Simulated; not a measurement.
# Simulated STM of Ni monolayer on Fe(100), started antiferromagnetic, part 3 of 5

Wanted: filled- and empty-state images of Ni monolayer on Fe(100), started antiferromagnetic.

Plane-wave DFT, PBE, built-in PAW (the session's first sound run).

So far, work function, upper face (eV): step 2 (relaxation) 4.44.

### 3. Images and spectra (continued)

Level of this step: plane-wave DFT, PBE, built-in PAW; Tersoff-Hamann images.

Spin density in the ca plane at fractional y = 0.000, with atoms of Fe and Ni within 0.2 Å of it.

Ten even steps from '0' (0.0 e/Å³) to '9' (5.2 e/Å³), each cell a mean:
```
00000001551000016410000121000000000000000000
00000000000000001000000000000000000000000000
00000000000000000000000000000000000000000000
00001100000011000000110000000000000000000000
00016710000155100002651000000000000000000000
00028920000287200003971000000000000000000000
00013310000022000001320000000000000000000000
00000000000000000000000000000000000000000000
00000000000000000000000000000000000000000000
00000000220000002200000010000000000000000000
00000002882000039610000351000000000000000000
```
Columns run along c (16.0 Å, from fractional 0.28 to 0.95 of the cell), rows up along a (4.1 Å). Atoms in or near the plane, at fractional coordinates: Fe at (0.35, 0.50), Fe at (0.41, 0.00), Fe at (0.47, 0.50), Fe at (0.53, 0.00), Fe at (0.59, 0.50), Ni at (0.64, 0.00).

Band density in the ca plane at fractional y = 0.000, with atoms of Fe and Ni within 0.2 Å of it.

Ten steps, logarithmic in the rise over the least value, from '0' (0.00 Å⁻³) to '9' (0.11 Å⁻³), each cell a mean:
```
11111126885111269852003786421000000000000000
11112234553111246532101333221000000000000000
11223333211122222221111111111000000000000000
12346642101366311113442111110000000000000000
12369962101588510125774111110000000000000000
12369962101599510126874211110000000000000000
12358852101477410114653111110000000000000000
11234432111244211112221111110000000000000000
11122233332111234421101222211000000000000000
11111125775111257742002565321000000000000000
11111126995111269941004897431100000000000000
```
Columns run along c (16.0 Å, from fractional 0.28 to 0.95 of the cell), rows up along a (4.1 Å). Atoms in or near the plane, at fractional coordinates: Fe at (0.35, 0.50), Fe at (0.41, 0.00), Fe at (0.47, 0.50), Fe at (0.53, 0.00), Fe at (0.59, 0.50), Ni at (0.64, 0.00).

Band density in the ca plane at fractional y = 0.000, with atoms of Fe and Ni within 0.2 Å of it.

Values in units of 1e-1 Å⁻³, 6 rows by 16 columns, each cell a mean:
```
0.0 0.1 0.7 2.4 0.1 1.3 2.3 0.1 1.9 0.9 0.1 0.0 0.0 0.0 0.0 0.0
0.1 0.3 0.2 0.1 0.4 0.2 0.2 0.2 0.1 0.1 0.0 0.0 0.0 0.0 0.0 0.0
0.1 2.4 0.8 0.1 4.7 0.8 0.1 2.4 0.2 0.1 0.0 0.0 0.0 0.0 0.0 0.0
0.1 1.7 0.6 0.1 3.1 0.7 0.1 1.6 0.2 0.1 0.0 0.0 0.0 0.0 0.0 0.0
0.0 0.2 0.3 0.3 0.2 0.3 0.4 0.1 0.1 0.2 0.0 0.0 0.0 0.0 0.0 0.0
0.0 0.1 0.8 3.8 0.1 1.8 3.6 0.1 3.9 1.8 0.1 0.0 0.0 0.0 0.0 0.0
```
Columns run along c (16.0 Å, from fractional 0.28 to 0.95 of the cell), rows up along a (4.1 Å). Atoms in or near the plane, at fractional coordinates: Fe at (0.35, 0.50), Fe at (0.41, 0.00), Fe at (0.47, 0.50), Fe at (0.53, 0.00), Fe at (0.59, 0.50), Ni at (0.64, 0.00).

By hand: a state at energy E under a flat barrier decays with κ = 0.512 √(barrier in eV) Å⁻¹. For the window at +0.05 V the mean barrier is 4.42 − (+0.03) = 4.40 eV, so κ = 1.07 Å⁻¹ for states at the zone centre; the fit gives 1.09 Å⁻¹. The two agree.

Over the biases and setpoints the corrugation runs from 0.018 to 0.27 Å.

### 4. Another functional: hamiltonian.xc = "lda"

This step: plane-wave DFT, LDA, built-in PAW; Tersoff-Hamann images, but for the change named below.

The geometry is kept and the functional is LDA; other changes against the main runs: but for the change named below files.

input.yaml

```yaml
crystal:
  lattice:
    - [4.058792924, 0.0, 0.0]
    - [0.0, 4.058792924, 0.0]
    - [0.0, 0.0, 24.1228181818]
  atoms:
    - { symbol: Fe, position: [0.0, 0.5, 0.3523634733], spin: 2.5 }
    - { symbol: Fe, position: [0.5, 0.0, 0.3523634733], spin: 2.5 }
    - { symbol: Fe, position: [0.0, 0.0, 0.4118507185], spin: 2.5 }
    - { symbol: Fe, position: [0.5, 0.5, 0.4118507185], spin: 2.5 }
    - { symbol: Fe, position: [0.0, 0.5, 0.4716009596], spin: 2.5 }
    - { symbol: Fe, position: [0.5, 0.0, 0.4716009596], spin: 2.5 }
    - { symbol: Fe, position: [0.0, 0.0, 0.5295573332], spin: 2.5 }
    - { symbol: Fe, position: [0.5, 0.5, 0.5295573341], spin: 2.5 }
    - { symbol: Fe, position: [0.0, 0.5, 0.589842815], spin: 2.5 }
    - { symbol: Fe, position: [0.5, 0.0, 0.589842815], spin: 2.5 }
    - { symbol: Ni, position: [0.0, 0.0, 0.6431824041], spin: 3.0 }
    - { symbol: Ni, position: [0.5, 0.5, 0.643182389], spin: -3.0 }
magnetization:
  spin_polarized: true
kpoints:
  mp_grid: { grid: [16, 16, 1] }
hamiltonian:
  xc: lda
scf:
  occupations: { method: fermi_dirac, width: 0.05 }
  convergence: { dr2_threshold: 1.0e-09 }
  n_extra_bands: 25
efield:
  axis: 3
  dipole_correction: true
  ramp_position: 0.97
  ramp_width: 0.06
output:
  band_densities: [{ e_range: [-0.4, 0] }, { e_range: [0, 0.4] }]
  write_potential: true
  write_density: true
  volumetric_format: npy
```

On the command line:

```
$ dft run input.yaml --threads 4 --pin off --max-ram 12288MiB --backend cpu --events-out ev --progress --plain --runs-dir out
```

Numbers of over 12 decimals in the logs are rounded to 6 here.

Log:

```text
[...]
Crystal: 12 atoms, lattice volume = 397.394 Å³
Basis set: ecut = 420 eV, 7809 PW (Γ)
Bands: 123, of which v1, the nominal top of the filled ones, is band 98 counted from 1 (97 counted from 0)
Symmetry: 8 space group operations
k-points: 45 of 256
[...]
Starting moments: Σ|m| = 31 μB on 12 of 12 sites
[...]
SCF iter   1: F=—  HF=-55738.233891 eV  |F-HF|=—  |Δ(HF+E_count)|=         —  Δρ=8.96e-2 (↑7.59e-2 ↓8.96e-2)  dr2=3.28e1  dr2_m=2.26e1  M=26.861 μB ∫|m|=27.052 μB  β_m=1.00  ethr=3.10e-3  p=-0.000 e·Å  D=-2.49e-7 V/Å  ΔV_dip=0.00 eV  dr2_dipole=3.56e-2  V_vac-E_F(+/−)=7.57/7.57 eV  ⟨swp⟩=8.3  Hψ=52550  notcnv=0  defer=57
[...]
SCF iter  19: F=-55738.780568 eV  HF=-55738.780568 eV  |F-HF|=8.00e-11  |Δ(HF+E_count)|=   1.27e-8  Δρ=5.01e-8 (↑5.01e-8 ↓3.32e-8)  dr2=2.24e-11  dr2_m=1.14e-12  M=27.324 μB ∫|m|=28.041 μB  ethr=1.00e-12  p=-0.052 e·Å  D=-2.35e-2 V/Å  ΔV_dip=0.57 eV  dr2_dipole=2.89e-12  V_vac-E_F(+/−)=4.82/4.25 eV  ⟨swp⟩=2.4  Hψ=27129  notcnv=0
SCF 1 converged in 19 iterations: F = -55738.780568 eV  dr2 = 2.24e-11
[...]
SCF converged after 19 iterations
Magnetization: 27.3237 μB (111.6618 up, 84.3382 down)
Absolute magnetization: 28.0423 μB (∫|ρ↑−ρ↓|, with the PAW one-centre terms)
[...]
Per-site moments (μB) at R_I (Å): [(2.912050, 1.025266), (2.912050, 1.025266), (2.364574, 1.025266), (2.364574, 1.025266), (2.366837, 1.016547), (2.366837, 1.016547), (2.356032, 1.016547), (2.356032, 1.016547), (2.627205, 0.991207), (2.627205, 0.991207), (0.868781, 0.991207), (0.868781, 0.991207)]
Free energy (F): -55738.780568 eV
[...]
Internal energy: -55738.660854 eV  (E = F + TS)
E sigma→0 (E₀):  -55738.720711 eV
Entropy (-TS):   -0.119714 eV (-9.976 meV/atom)
Fermi energy:    3.322511 eV
Dipole field:    D = -0.023514 V/Å  (p = -0.051641 e·Å, saw-weighted, corrected)
Work function:   Φ+ = 4.8170 eV   Φ− = 4.2498 eV
[...]
--- Band table (eV; the first three rows and the last of 90) ---
  k-point 0 ↑: bands = [... 94 lower, 2.2150, 2.2203, 2.2203, 2.2940, 2.3658, 2.4187, 2.4500, 2.4910, ... 21 higher]
  k-point 1 ↑: bands = [... 94 lower, 2.1151, 2.1805, 2.2269, 2.3567, 2.3845, 2.4128, 2.4446, 2.4671, ... 21 higher]
  k-point 2 ↑: bands = [... 94 lower, 2.1118, 2.1393, 2.2455, 2.3309, 2.3976, 2.4137, 2.4243, 2.4761, ... 21 higher]
  k-point 44 ↓: bands = [... 94 lower, 4.2011, 4.2011, 4.4058, 4.4058, 4.5343, 4.5343, 4.5468, 4.5468, ... 21 higher]
--- Band densities, each state counted as filled ---
  window                                       electrons  max residual (eV)  cut levels
  e_range: [-0.4, 0]                 2.820312 + 3.144531             5.6e-6           0
  e_range: [0, 0.4]                  1.046875 + 4.074219             4.5e-6           0
```

Wall time 5.4 min (4 threads of Intel Xeon Platinum 8488C (Sapphire Rapids), shared host); peak memory 4.5 GiB; 21 min of CPU time.

This step gave:

```
energy at zero smearing        : -55738.7207 eV
total moment                   : 27.32 μB
work function, upper face      : 4.817 eV
work function, lower face      : 4.250 eV
dipole along the normal        : -0.05164 e·Å
decay constant at -0.4 V       : 1.139 Å⁻¹
decay constant at +0.4 V       : 1.216 Å⁻¹
step between the vacuum levels : 0.5672 eV
```

Tip height over the top atom over a1 and a2. Constant current at the density 6.429e-04 e/Å^3, sample bias -0.4 V.

Values in Å, 12 rows by 16 columns, each cell a mean:
```
2.58 2.57 2.55 2.52 2.49 2.46 2.44 2.42 2.42 2.43 2.45 2.47 2.50 2.53 2.56 2.57
2.55 2.55 2.53 2.51 2.49 2.47 2.45 2.44 2.44 2.45 2.46 2.48 2.50 2.52 2.54 2.55
2.51 2.51 2.50 2.49 2.49 2.48 2.48 2.49 2.49 2.48 2.48 2.49 2.49 2.50 2.50 2.51
2.47 2.47 2.47 2.48 2.49 2.51 2.52 2.53 2.53 2.52 2.51 2.50 2.49 2.48 2.47 2.47
2.43 2.44 2.45 2.47 2.50 2.53 2.55 2.56 2.56 2.56 2.54 2.51 2.49 2.46 2.44 2.43
2.41 2.42 2.44 2.47 2.51 2.54 2.56 2.58 2.58 2.57 2.55 2.52 2.49 2.46 2.43 2.42
2.42 2.43 2.45 2.47 2.50 2.53 2.56 2.57 2.58 2.57 2.55 2.52 2.49 2.46 2.44 2.42
2.44 2.45 2.46 2.48 2.50 2.52 2.54 2.55 2.55 2.55 2.53 2.51 2.49 2.47 2.45 2.44
2.49 2.48 2.48 2.49 2.49 2.50 2.50 2.51 2.51 2.51 2.50 2.49 2.49 2.48 2.48 2.49
2.53 2.52 2.51 2.50 2.49 2.48 2.47 2.47 2.47 2.47 2.47 2.48 2.49 2.51 2.52 2.53
2.56 2.56 2.54 2.51 2.49 2.46 2.44 2.43 2.43 2.44 2.45 2.47 2.50 2.53 2.55 2.56
2.58 2.57 2.55 2.52 2.49 2.46 2.43 2.42 2.41 2.42 2.44 2.47 2.51 2.54 2.56 2.58
```
Columns: a1 from 0 to 0.967; rows upwards: a2 from 0 to 0.967.

Tip height over the top atom over a1 and a2. Constant current at the density 5.553e-04 e/Å^3, sample bias -0.4 V, tip polarisation 0.4 along the up spin.

Ten even steps from '_' (2.41 Å) to '@' (2.58 Å), each cell a mean:
```
@@@@@@%%%%##**++==--::....__________....::--==++**##%%%%@@@@
@@@@%%%%####**++==--::::....______....::::--==++**####%%%%@@
%%%%%%####**++++==----::::..........::::----==++++**####%%%%
######****++++======--------::::::--------======++++****####
****++++++++++==================================++++++++++**
====================++++++++++++++++++++++==================
------------======++++******######******++++======----------
::::::::::----==++++**######%%%%%%######**++++==----::::::::
__......::::--==++**####%%%%@@@@@@%%%%####**++==--::::......
______....::--==++**##%%%%@@@@@@@@@@%%%%##**++==--::....____
______....::--==++**##%%@@@@@@@@@@@@@@%%##**++==--::....____
______....::--==++**##%%%%@@@@@@@@@@%%%%##**++==--::....____
____....::::--==++**####%%%%@@@@@@%%%%####**++==--::::....__
......::::----==++++**####%%%%%%%%%%####**++++==----::::....
::::--------======++++****##########****++++======--------::
==================++++++++++******++++++++++================
++++++++++++======================================++++++++++
####******++++======----------------------======++++******##
%%%%######**++++==----::::::::::::::::::----==++++**######%%
@@@@%%%%####**++==--::::......__......::::--==++**####%%%%@@
@@@@@@%%%%##**++==--::....__________....::--==++**##%%%%@@@@
@@@@@@@@%%##**++==--::....__________....::--==++**##%%@@@@@@
```
Columns: a1 from 0 to 0.967; rows upwards: a2 from 0 to 0.967.

Tip height over the top atom over a1 and a2. Constant current at the density 7.080e-04 e/Å^3, sample bias +0.4 V.

Values in Å, 12 rows by 16 columns, each cell a mean:
```
2.61 2.60 2.57 2.53 2.48 2.44 2.39 2.37 2.36 2.38 2.41 2.46 2.51 2.55 2.59 2.61
2.58 2.57 2.54 2.51 2.48 2.45 2.42 2.41 2.41 2.42 2.43 2.46 2.50 2.53 2.56 2.57
2.52 2.51 2.50 2.49 2.48 2.48 2.48 2.48 2.48 2.48 2.48 2.48 2.48 2.49 2.51 2.51
2.45 2.45 2.46 2.47 2.49 2.51 2.53 2.54 2.54 2.53 2.52 2.50 2.48 2.46 2.45 2.45
2.39 2.40 2.42 2.46 2.50 2.54 2.57 2.59 2.59 2.58 2.56 2.52 2.48 2.44 2.41 2.39
2.35 2.37 2.41 2.46 2.51 2.56 2.59 2.61 2.62 2.60 2.58 2.53 2.48 2.43 2.39 2.36
2.36 2.38 2.41 2.46 2.51 2.55 2.59 2.61 2.61 2.60 2.57 2.53 2.48 2.44 2.39 2.37
2.41 2.42 2.43 2.46 2.50 2.53 2.56 2.57 2.58 2.57 2.54 2.51 2.48 2.45 2.42 2.41
2.48 2.48 2.48 2.48 2.48 2.49 2.51 2.51 2.52 2.51 2.50 2.49 2.48 2.48 2.48 2.48
2.54 2.53 2.52 2.50 2.48 2.46 2.45 2.45 2.45 2.45 2.46 2.47 2.49 2.51 2.53 2.54
2.59 2.58 2.56 2.52 2.48 2.44 2.41 2.39 2.39 2.40 2.42 2.46 2.50 2.54 2.57 2.59
2.62 2.60 2.58 2.53 2.48 2.43 2.39 2.36 2.35 2.37 2.41 2.46 2.51 2.56 2.59 2.61
```
Columns: a1 from 0 to 0.967; rows upwards: a2 from 0 to 0.967.

Tip height over the top atom over a1 and a2. Constant current at the density 5.675e-04 e/Å^3, sample bias +0.4 V, tip polarisation 0.4 along the up spin.

Ten even steps from '0' (2.37 Å) to '9' (2.61 Å), each cell a mean:
```
999987654321100000112345678999
999887654332110001123345678899
888776654432221112223445667788
777766554433333333333445566777
666555554444444444444445555566
444444444555555555555544444444
333334445566677777666554443333
222233445667788888776654433222
111123345677889998877654332111
000122345678899999887654322100
000112345678999999987654321100
000112345678999999987654321100
001123345678899999887654332110
112223445667788888776654432221
333333445566677777666554433333
444444445555566666555554444444
555555544444444444444444555555
777666554443333333334445566677
888776654433222222233445667788
998877654332111111123345677889
999887654322100000122345678899
999987654321100000112345678999
```
Columns: a1 from 0 to 0.967; rows upwards: a2 from 0 to 0.967.

Site moment by atom:

```tsv
atom	site moment (μB)
Fe1	2.91
Fe2	2.91
Fe3	2.36
Fe4	2.36
Fe5	2.37
Fe6	2.37
Fe7	2.36
Fe8	2.36
Fe9	2.63
Fe10	2.63
Ni11	0.87
Ni12	0.87
```

The work function comes to 4.82 eV, +0.39 eV from the first level.

[end of part 3 of 5]

[Logs are printed without paths, hosts, clocks, repeated set-up lines and the standing remarks that a program may print on its own settings, such as how far it seeks lower states.]

[Hosts, paths, dates, database ids (printed as entryN), source tags and the programs' standing remarks are cut or masked in the printed files.]
